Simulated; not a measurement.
# The gap of SrCaTi2O6 (perovskite [001] superlattice) (P4/mmm): a ladder of methods and an error budget

Aim: a best estimate of the quasiparticle gap of SrCaTi2O6 (perovskite [001] superlattice) (P4/mmm), with each correction and its cost laid out.

Calculated with an electronic-structure code; density functionals, hybrids, G0W0, plane waves, PAW.

The structure was built from a prototype and need not be the compound's stable phase.

### Step 1. Starting point

Symmetry: P4/mmm, No. 123, tetragonal system. The conventional cell has a = 3.830 Å, b = 3.830 Å, c = 7.657 Å, α = 90.00°, β = 90.00°, γ = 90.00°. Sr has 12 O at 2.71 to 2.74 Å nearest. Nearest to O lie 2 Ti at 1.94 Å and 4 Sr at 2.71 Å. Nearest to Ti lie 6 O at 1.89 to 1.94 Å. Nearest to O lie 2 Ti at 1.92 Å and 2 Ca at 2.68 Å and 2 Sr at 2.74 Å. Nearest to Ca lie 12 O at 2.68 to 2.71 Å. Nearest to O lie 2 Ti at 1.89 Å and 4 Ca at 2.71 Å. It derives from SrTiO3. Farther neighbours and most contacts between anions are not listed.

The structure was relaxed with LDA. The runs that relaxed it are not among those shown.

### Step 2. LDA bands

Levels along a band path, at the cheap level, show where the edges lie and whether the meshes to come will hold them.

This step: DFT, LDA, plane waves, PAW; PAW set soft_1.

Contents of input.yaml:

```yaml
crystal:
  lattice:
    - [3.8302279743, 0.0, 0.0]
    - [0.0, 3.8302279743, 0.0]
    - [0.0, 0.0, 7.6566011245]
  atoms:
    - { symbol: Sr, position: [0.0, 0.0, 0.126454763] }
    - { symbol: O, position: [0.5, 0.5, 0.1264469708] }
    - { symbol: Ti, position: [0.5, 0.5, 0.379478349] }
    - { symbol: O, position: [0.5, 0.0, 0.3818434934] }
    - { symbol: O, position: [0.0, 0.5, 0.3818434934] }
    - { symbol: Ca, position: [0.0, 0.0, 0.6264623602] }
    - { symbol: O, position: [0.5, 0.5, 0.6264495736] }
    - { symbol: Ti, position: [0.5, 0.5, 0.8734249172] }
    - { symbol: O, position: [0.5, 0.0, 0.8710418402] }
    - { symbol: O, position: [0.0, 0.5, 0.8710418402] }
kpoints:
  mp_grid: { grid: [6, 6, 4] }
  band_path:
    path:
      - [[0.0, 0.0, 0.0], [0.0, 0.5, 0.0], [0.5, 0.5, 0.0], [0.0, 0.0, 0.0], [0.0, 0.0, 0.5], [0.0, 0.5, 0.5], [0.5, 0.5, 0.5], [0.0, 0.0, 0.5]]
      - [[0.0, 0.5, 0.0], [0.0, 0.5, 0.5]]
      - [[0.5, 0.5, 0.0], [0.5, 0.5, 0.5]]
    npoints: 10
hamiltonian:
  xc: lda
  pseudopotentials: { kind: paw, paw: { folder: soft_1 }, xc_functional: pbe }
scf:
  occupations: { method: fermi_dirac, width: 0.02 }
  n_extra_bands: 7
output:
  eigenvalues: true
  write_density: true
  write_potential: true
  elf: true
  volumetric_format: npy
```

The run is started by

```
> dft run input.yaml --threads 4 --pin off --max-ram 17510MiB --backend cpu --events-out ev --progress --plain --runs-dir out
```

Numbers of over 12 decimals in the logs are rounded to 6 here.

Output:

```text
Warning: at least one further symmetry operation maps every atom of the structure, as the run holds it, onto an atom to within 2.72e-5 (fractional), and is not used: no operation is sought that the atoms, as the run holds them, miss by more than 2.00e-5, twice crystal.symmetry.tolerance (1.0e-5). The run uses 8 unitary operations. The run imposes no operation that its atoms and lattice do not hold. Figures that only  [...]
scf.n_extra_bands = 7 over 40 filled bands (N_el = 80.0): the run solves 47 bands
Engine: dft, aarch64-unknown-linux-gnu
Pseudopotentials: kind: paw
Pseudopotential: Sr, paw, valence charge 10, recommended cutoff 420 eV (normal), soft_1/Sr.paw
Pseudopotential: O, paw, valence charge 6, recommended cutoff 420 eV (normal), soft_1/O.paw
Pseudopotential: Ti, paw, valence charge 12, recommended cutoff 420 eV (normal), soft_1/Ti.paw
Pseudopotential: Ca, paw, valence charge 10, recommended cutoff 420 eV (normal), soft_1/Ca.paw
Functional definition: SPW92
  exchange = slater_x
  correlation = pw_c
Crystal: 10 atoms, lattice volume = 112.327 Å³
Basis set: ecut = 420 eV, 2153 PW (Γ)
Bands: 47, of which v1, the nominal top of the filled ones, is band 40 counted from 1 (39 counted from 0)
Symmetry: 8 space group operations
Space group: P4mm (ITA 99), of the structure as read, at distance tolerance 4.8e-5 Å
k-points: 30 of 144 (time reversal used)
Non-local potential: Sr, projectors of the file, l = 0: 3, l = 1: 2, l = 2: 2
Non-local potential: O, projectors of the file, l = 0: 2, l = 1: 2, l = 2: 1
Non-local potential: Ti, projectors of the file, l = 0: 3, l = 1: 2, l = 2: 3, l = 3: 1
Non-local potential: Ca, projectors of the file, l = 0: 3, l = 1: 2, l = 2: 2
PAW form: soft (Blöchl's): semilocal exchange-correlation on the pseudo side does not see the compensation charge
PAW frozen core: Sr, regenerated for the run's functional, and the local potential with it (the file was generated under x = pbe(κ = 0.804, μ = 0.219515), c = pbe(β = 0.066725))
PAW frozen core: O, regenerated for the run's functional, and the local potential with it (the file was generated under x = pbe(κ = 0.804, μ = 0.219515), c = pbe(β = 0.066725))
PAW frozen core: Ti, regenerated for the run's functional, and the local potential with it (the file was generated under x = pbe(κ = 0.804, μ = 0.219515), c = pbe(β = 0.066725))
PAW frozen core: Ca, regenerated for the run's functional, and the local potential with it (the file was generated under x = pbe(κ = 0.804, μ = 0.219515), c = pbe(β = 0.066725))
PAW one-centre angular grid: Sr, 110 points (default); XC on 64 Gauss nodes
PAW one-centre angular grid: O, 110 points (default); XC on 64 Gauss nodes
PAW one-centre angular grid: Ti, 590 points (default); XC on 64 Gauss nodes
PAW one-centre angular grid: Ca, 110 points (default); XC on 64 Gauss nodes
Initial density: superposition of atomic densities (chi_scale 0.1, normalization cell, long waves kept (reshape's long-wave potential 0.08 eV rms))
Initial wavefunctions: pseudopotential atomic-orbital guess
Functional: x = slater, c = lda
SCF iter   1: F=—  HF=-13467.485389 eV  |F-HF|=—  |Δ(HF+E_count)|=         —  Δρ=5.38e-2  dr2=2.92e0  ethr=3.10e-3  ⟨swp⟩=12.1  Hψ=6893  notcnv=0
preconditioner: auto → Resta (q_TF=auto, 2.578 Å⁻¹)  ε∞=5.6  [insulator: Δε(μ)=1.894 eV  Ē_g=12.704 eV  σ=0.020 eV  W_gap=1.00  n_scr=38 (ndim 8)  ℏωp=27.1 eV  f_vac=0.000  D(μ)=0.00/eV (n_scr^D=0)  ε∞_Penn≈5.6]
SCF iter   2: F=—  HF=-13466.961935 eV  |F-HF|=—  |Δ(HF+E_count)|=   5.23e-1  Δρ=2.77e-2  dr2=9.14e-1  ethr=3.10e-3  ⟨swp⟩=3.0  Hψ=3008  notcnv=0  defer=40
SCF iter   3: F=—  HF=-13466.780682 eV  |F-HF|=—  |Δ(HF+E_count)|=   1.81e-1  Δρ=8.58e-3  dr2=5.82e-2  ethr=1.14e-3  ⟨swp⟩=3.3  Hψ=2813  notcnv=0  defer=40
SCF iter   4: F=—  HF=-13466.771534 eV  |F-HF|=—  |Δ(HF+E_count)|=   9.15e-3  Δρ=2.43e-3  dr2=4.40e-3  ethr=7.28e-5  ⟨swp⟩=3.2  Hψ=2357  notcnv=0  defer=40
SCF iter   5: F=—  HF=-13466.771631 eV  |F-HF|=—  |Δ(HF+E_count)|=   9.63e-5  Δρ=4.37e-4  dr2=1.77e-4  ethr=5.50e-6  ⟨swp⟩=2.0  Hψ=2677  notcnv=0  defer=40
SCF iter   6: F=—  HF=-13466.771658 eV  |F-HF|=—  |Δ(HF+E_count)|=   2.71e-5  Δρ=1.15e-4  dr2=1.16e-5  ethr=2.21e-7  ⟨swp⟩=2.0  Hψ=1889  notcnv=0  defer=40
SCF iter   7: F=—  HF=-13466.771659 eV  |F-HF|=—  |Δ(HF+E_count)|=   1.57e-6  Δρ=5.68e-5  dr2=2.58e-6  ethr=1.45e-8  ⟨swp⟩=2.0  Hψ=2204  notcnv=0  defer=40
SCF iter   8: F=-13466.771659 eV  HF=-13466.771659 eV  |F-HF|=1.93e-8  |Δ(HF+E_count)|=   4.12e-7  Δρ=9.73e-6  dr2=9.08e-8  ethr=1.25e-10  ⟨swp⟩=11.5  Hψ=5743  notcnv=0
SCF 1 converged in 8 iterations: F = -13466.771659 eV  dr2 = 9.08e-8
[...]
NSCF: frozen V_eff on 93 k-points
SCF converged after 8 iterations
Free energy (F): -13466.771659 eV
Harris-Foulkes:  -13466.771659 eV  (|F-HF|=1.93e-8)
Internal energy: -13466.771659 eV  (E = F + TS)
E sigma→0 (E₀):  -13466.771659 eV
Fermi energy:    10.785210 eV
--- Per-component energies (eV) ---
  E_band       = -458.499481
  E_kinetic    = 2061.513545
  E_local      = -4877.867165  (includes V_loc(G=0)·N_el)
  E_nonlocal   = 779.997281
  E_hartree    = 1731.502933
  E_xc         = -960.344445
  E_vxc        = -1157.054757  (∫ρ·V_xc dr)
  E_paw        = -6309.861546  (= ΣΔE_a)
  E_vpaw       = -728.102988  (= ΣTr[D̂ρ^β])
  E_aug_tail   = 0.004683  (compensation charges beyond the density's cutoff)
  E_ewald      = -5893.527675
  E_core_change = 1.810731  (= ΣΔE_core)
  E_smearing   = -0.000000  (= −TS)
  E_closure    = 0.000000  (closes the sum)
  Σ components = -13466.771659   (vs F -13466.771659, Δ=0.00e0)
--- Band table (eV; the first three rows and the last of 30) ---
  k-point 0: bands = [... 36 lower, 9.1227, 9.4761, 9.4774, 9.4774, 11.7156, 11.7179, 11.7179, 11.9253, ... 3 higher]
  k-point 1: bands = [... 36 lower, 9.1536, 9.1536, 9.3761, 9.3761, 11.7442, 11.8932, 12.1158, 12.1158, ... 3 higher]
  k-point 2: bands = [... 36 lower, 9.2404, 9.2404, 9.2421, 9.2421, 11.8063, 11.8277, 12.8699, 12.8699, ... 3 higher]
  k-point 29: bands = [... 36 lower, 9.1276, 9.1276, 9.7823, 9.8025, 14.1702, 14.1702, 14.1995, 14.1995, ... 3 higher]
```

The job ended after 15 s (4 threads of Arm Neoverse V1, shared host; peak memory 0.63 GiB).

Reading the cycles: dr2 is the Hartree energy of the density residual (eV), the measure of convergence; HF is the Harris–Foulkes estimate of the energy, which meets the free energy F at convergence.

Numbers from this step:

| Property | Result |
| --- | --- |
| filled bands | 40 |
| gap | 1.868 eV |
| valence top at | M |
| conduction bottom at | Γ |
| least direct gap | 2.179 eV |

The gap is indirect, with the least direct gap 0.31 eV higher.

Electronic bands along the path, in eV, zero at the top of the highest nominally filled band:

```tsv
point	band 37	band 38	band 39	band 40	band 41	band 42	band 43	band 44
Γ	-0.72	-0.37	-0.37	-0.37	1.87	1.87	1.87	2.08
halfway	-1.32	-0.72	-0.60	-0.60	1.97	3.06	3.06	3.15
X	-1.69	-0.72	-0.72	-0.10	2.08	4.04	4.04	4.05
halfway	-0.75	-0.74	-0.72	-0.05	3.15	4.05	4.12	4.34
M	-0.11	0.00	0.00	0.00	4.05	4.05	4.48	4.77
halfway	-1.02	-0.91	-0.83	-0.57	3.01	3.19	3.43	3.67
Γ	-0.72	-0.37	-0.37	-0.37	1.87	1.87	1.87	2.08
halfway	-0.69	-0.69	-0.47	-0.47	1.90	2.05	2.27	2.27
Z	-0.61	-0.61	-0.61	-0.61	1.96	1.98	3.02	3.02
halfway	-1.11	-1.07	-0.86	-0.79	3.00	3.02	3.16	3.22
R	-1.37	-1.27	-0.80	-0.63	3.11	3.19	4.04	4.05
halfway	-0.91	-0.91	-0.62	-0.53	3.67	3.68	4.19	4.23
A	-0.72	-0.72	-0.07	-0.04	4.32	4.32	4.35	4.35
halfway	-0.98	-0.97	-0.70	-0.64	3.51	3.53	3.57	3.57
Z	-0.61	-0.61	-0.61	-0.61	1.96	1.98	3.02	3.02
jump to X	-1.69	-0.72	-0.72	-0.10	2.08	4.04	4.04	4.05
halfway	-1.51	-1.10	-0.94	-0.24	2.43	3.80	4.04	4.04
R	-1.37	-1.27	-0.80	-0.63	3.11	3.19	4.04	4.05
jump to M	-0.11	0.00	0.00	0.00	4.05	4.05	4.48	4.77
halfway	-0.20	-0.20	-0.09	-0.02	4.13	4.13	4.52	4.62
A	-0.72	-0.72	-0.07	-0.04	4.32	4.32	4.35	4.35
```

ELF in the ca plane at fractional y = 0.000, with atoms of Sr and O and Ca within 0.2 Å of it. It is the smooth field of the valence electrons, not physical close to the nuclei.

Ten even steps from '0' (0.02) to '9' (0.85), each cell a mean:
```
894597100028999810001
499983012104998301210
036621478730231037873
200003899972000389898
500016964883000488479
400005987983000488689
102201799851000169996
279961145411675114541
798896000017999600000
981298100039999820002
```
Columns run along c (7.7 Å), rows up along a (3.8 Å). Atoms in or near the plane, at fractional coordinates: Sr at (0.13, 0.00), O at (0.38, 0.50), Ca at (0.63, 0.00), O at (0.87, 0.50).

Valence density in the ca plane at fractional y = 0.000, with atoms of Sr and O and Ca within 0.2 Å of it. It is the smooth field of the valence electrons, not physical close to the nuclei.

Ten even steps from '_' (0.0 e/Å³) to '@' (7.6 e/Å³), each cell a mean:
```
..::----::____________..++##==..__________
__..::::..______________..::..____________
__________________________________________
______________--==::______________::==::__
____________..##@@==..__________..++@@**..
____________..++##--____________..==##==..
______________....________________......__
____....__________________..______________
__::----::____________..--++--____________
..--::::::..__________::**%%**..__________
```
Columns run along c (7.7 Å), rows up along a (3.8 Å). Atoms in or near the plane, at fractional coordinates: Sr at (0.13, 0.00), O at (0.38, 0.50), Ca at (0.63, 0.00), O at (0.87, 0.50).

### Step 3. LDA+SOC

Spin-orbit coupling can split or shift the edges; a non-collinear run measures by how much.

This step: DFT, LDA with spin-orbit coupling, plane waves, PAW; PAW set soft_1.

Contents of input.yaml:

```yaml
crystal:
  lattice:
    - [3.8302279743, 0.0, 0.0]
    - [0.0, 3.8302279743, 0.0]
    - [0.0, 0.0, 7.6566011245]
  atoms:
    - { symbol: Sr, position: [0.0, 0.0, 0.126454763] }
    - { symbol: O, position: [0.5, 0.5, 0.1264469708] }
    - { symbol: Ti, position: [0.5, 0.5, 0.379478349] }
    - { symbol: O, position: [0.5, 0.0, 0.3818434934] }
    - { symbol: O, position: [0.0, 0.5, 0.3818434934] }
    - { symbol: Ca, position: [0.0, 0.0, 0.6264623602] }
    - { symbol: O, position: [0.5, 0.5, 0.6264495736] }
    - { symbol: Ti, position: [0.5, 0.5, 0.8734249172] }
    - { symbol: O, position: [0.5, 0.0, 0.8710418402] }
    - { symbol: O, position: [0.0, 0.5, 0.8710418402] }
kpoints:
  mp_grid: { grid: [6, 6, 4] }
  band_path:
    path:
      - [0.0, 0.0, 0.0]
      - [0.0, 0.5, 0.0]
      - [0.5, 0.5, 0.0]
      - [0.0, 0.0, 0.5]
      - [0.0, 0.5, 0.5]
      - [0.5, 0.5, 0.5]
    npoints: 1
hamiltonian:
  xc: lda
  pseudopotentials: { kind: paw_fr, paw: { folder: soft_1 }, xc_functional: pbe }
scf:
  occupations: { method: fixed }
  n_extra_bands: 14
magnetization:
  noncollinear: true
  spin_orbit: true
output:
  eigenvalues: true
```

Output:

```text
[...]
non-collinear run that drives no moment, with spin-orbit: no starting moment large enough to seed its density (crystal.atoms[].spin), no starting occupations that ask for one, no magnetisation constraint and no magnetic field, so the semilocal B_xc is pinned to zero
Crystal: 10 atoms, lattice volume = 112.327 Å³
Basis set: ecut = 420 eV, 2153 PW (Γ)
[...]
k-point 0: bands = [... 76 lower, 9.4949, 9.4949, 9.4959, 9.4959, 11.7053, 11.7053, 11.7069, 11.7069, ... 10 higher]
  k-point 1: bands = [... 76 lower, 9.3545, 9.3545, 9.3950, 9.3950, 11.7419, 11.7419, 11.8912, 11.8912, ... 10 higher]
  k-point 2: bands = [... 76 lower, 9.2598, 9.2598, 9.2600, 9.2600, 11.8042, 11.8042, 11.8257, 11.8257, ... 10 higher]
  k-point 29: bands = [... 76 lower, 9.7803, 9.7803, 9.8005, 9.8005, 14.1586, 14.1586, 14.1775, 14.1775, ... 10 higher]
[key lines of the parts left out:]
SCF converged after 10 iterations
Magnetization: |M| = 0.0000 μB,  M = (+0.0000, +0.0000, +0.0000) μB
Free energy (F): -13467.532643 eV
Fermi energy:    9.851762 eV
```

The job ended after 45 s (4 threads; peak memory 1.4 GiB).

Numbers from this step:

```yaml
gap: 1.854 eV
valence_top_at: M
conduction_bottom_at: Γ
least_direct_gap: 2.179 eV
```

The gap stands −0.01 eV against LDA.

### Step 4. HSE06

HSE06 mixes in a quarter of exact exchange at short range. Exchange couples all pairs of k points, which makes a full band path dear, so levels are read on the mesh and at chosen points.

This step: DFT, HSE06, plane waves, PAW; PAW set soft_1.

input.yaml: that of step 3 with these lines changed.

```diff
@@ -17,3 +17,3 @@
 kpoints:
-  mp_grid: { grid: [6, 6, 4] }
+  mp_grid: { grid: [4, 4, 2] }
   band_path:
@@ -28,11 +28,12 @@
 hamiltonian:
-  xc: lda
-  pseudopotentials: { kind: paw_fr, paw: { folder: soft_1 }, xc_functional: pbe }
+  xc: hse06
+  pseudopotentials: { kind: paw, paw: { folder: soft_1 } }
 scf:
   occupations: { method: fixed }
-  n_extra_bands: 14
-magnetization:
-  noncollinear: true
-  spin_orbit: true
+  n_extra_bands: 7
 output:
   eigenvalues: true
+  write_density: true
+  write_potential: true
+  elf: true
+  volumetric_format: npy
```

Output:

```text
[...]
davidson cushion auto → on  (no smearing: the cushion is to keep the highest requested band from converging to the state above it; pin scf.eigensolver.cushion to override)
Crystal: 10 atoms, lattice volume = 112.327 Å³
Basis set: ecut = 420 eV, 2153 PW (Γ)
Bands: 47, of which v1, the nominal top of the filled ones, is band 40 counted from 1 (39 counted from 0)
Symmetry: 8 space group operations
[...]
k-points: 12 of 32
[...]
Fermi energy:    9.224829 eV
[...]
--- Band table (eV; the first three rows and the last of 12) ---
  k-point 0: bands = [... 36 lower, 8.4187, 8.8040, 8.8057, 8.8057, 12.6795, 12.6800, 12.6800, 12.9003, ... 3 higher]
  k-point 1: bands = [... 36 lower, 8.5520, 8.5520, 8.5577, 8.5577, 12.7774, 12.7952, 13.8674, 13.8674, ... 3 higher]
  k-point 2: bands = [... 36 lower, 7.7660, 8.4809, 8.5569, 8.5575, 12.7861, 13.9080, 13.9096, 14.0132, ... 3 higher]
  k-point 11: bands = [... 36 lower, 8.4758, 8.4758, 9.1642, 9.1820, 15.3413, 15.3413, 15.3693, 15.3693, ... 3 higher]
[key lines of the parts left out:]
Free energy (F): -13782.893296 eV
```

The job ended after 57 s (4 threads; peak memory 1.8 GiB; 3.5 min of CPU time).

Numbers from this step:

```yaml
gap: 3.455 eV
valence_top_at: M
conduction_bottom_at: Γ
least_direct_gap: 3.770 eV
```

The gap stands +1.59 eV against LDA.

### Step 5. G0W0, 4×4×2 mesh, 55 empty bands, screening to 36 eV, PAW set soft_1 files

G0W0 replaces the xc potential by the self-energy, built once from these orbitals. Only a window of levels is corrected, while the sums run over the empty bands that the input names. This step takes PAW set soft_1 files.

This step: G0W0 on LDA, plane waves, PAW; PAW set soft_1.

input.yaml: that of step 4 with these lines changed.

```diff
@@ -18,22 +18,12 @@
   mp_grid: { grid: [4, 4, 2] }
-  band_path:
-    path:
-      - [0.0, 0.0, 0.0]
-      - [0.0, 0.5, 0.0]
-      - [0.5, 0.5, 0.0]
-      - [0.0, 0.0, 0.5]
-      - [0.0, 0.5, 0.5]
-      - [0.5, 0.5, 0.5]
-    npoints: 1
 hamiltonian:
-  xc: hse06
-  pseudopotentials: { kind: paw, paw: { folder: soft_1 } }
+  xc: lda
+  pseudopotentials: { kind: paw, paw: { folder: soft_1 }, xc_functional: pbe }
 scf:
   occupations: { method: fixed }
-  n_extra_bands: 7
-output:
-  eigenvalues: true
-  write_density: true
-  write_potential: true
-  elf: true
-  volumetric_format: npy
+gw:
+  n_empty_bands: 55
+  ecut_chi: 36
+  qp_bands: [v3, c3]
+  qp_kpoints: band_edges
+  screening: { model: contour_deformation }
```

Output:

```text
[...]
Crystal: 10 atoms, lattice volume = 112.327 Å³
Basis set: ecut = 420 eV, 2153 PW (Γ)
Bands: 50, of which v1, the nominal top of the filled ones, is band 40 counted from 1 (39 counted from 0)
Symmetry: 8 space group operations
[...]
k-points: 12 of 32
[...]
11    39      9.7872   -25.9407     4.9171   -21.1480  0.7416     9.9113     9.9116  root
    11    40      9.8075   -26.0002     4.9256   -21.1917  0.7418     9.9244     9.9246  root
    11    41     14.1564   -14.3701    -6.7806   -23.5264  0.7076    16.7205    16.5321  root ?
    11    42     14.1564   -14.3701    -6.7806   -23.5264  0.7076    16.7205    16.5321  root ?
    11    43     14.1856   -14.6233    -6.7916   -23.7934  0.7055    16.7584    16.5642  root ?
[key lines of the parts left out:]
SCF converged after 10 iterations
Free energy (F): -13466.734280 eV
Fermi energy:    9.852638 eV
```

It took 21 s on 4 threads; peak memory 0.59 GiB; 80 s of CPU time.

This step gave:

```
bands summed                                 : 95
RPA ε∞ on this mesh (eigenvalues)            : 6.888, 6.888, 6.899
plane waves in the screening matrix          : 55
G0W0 gap on the mesh                         : 4.152 eV
k of the valence top                         : -0.5, -0.5, 0
k of the conduction bottom                   : 0, 0, 0
starting gap on the mesh                     : 1.849 eV
least direct G0W0 gap on the computed points : 4.507 eV
```

The gap on the mesh goes from 1.85 eV to 4.15 eV, a correction of +2.30 eV. Between the two edge states, bare exchange in place of the xc potential would open the gap by 12.82 eV, and correlation takes back 10.52 eV.

(Continued in part 2 of 2.)

[Paths, hosts, dates, memory and timing lines, banners, echoed tables and standing remarks are left out of the program output.]

[Logs are printed without paths, hosts, clocks, repeated set-up lines and the standing remarks that a program may print on its own settings, such as how far it seeks lower states.]

[Runs of the session that timed out or met a known fault of the program may be left out.]

[Cells called generated may have been cut or substituted from an entry of the Crystallography Open Database or the Materials Project.]

[Hosts, paths, dates, database ids (printed as entryN), source tags and the programs' standing remarks are cut or masked in the printed files.]
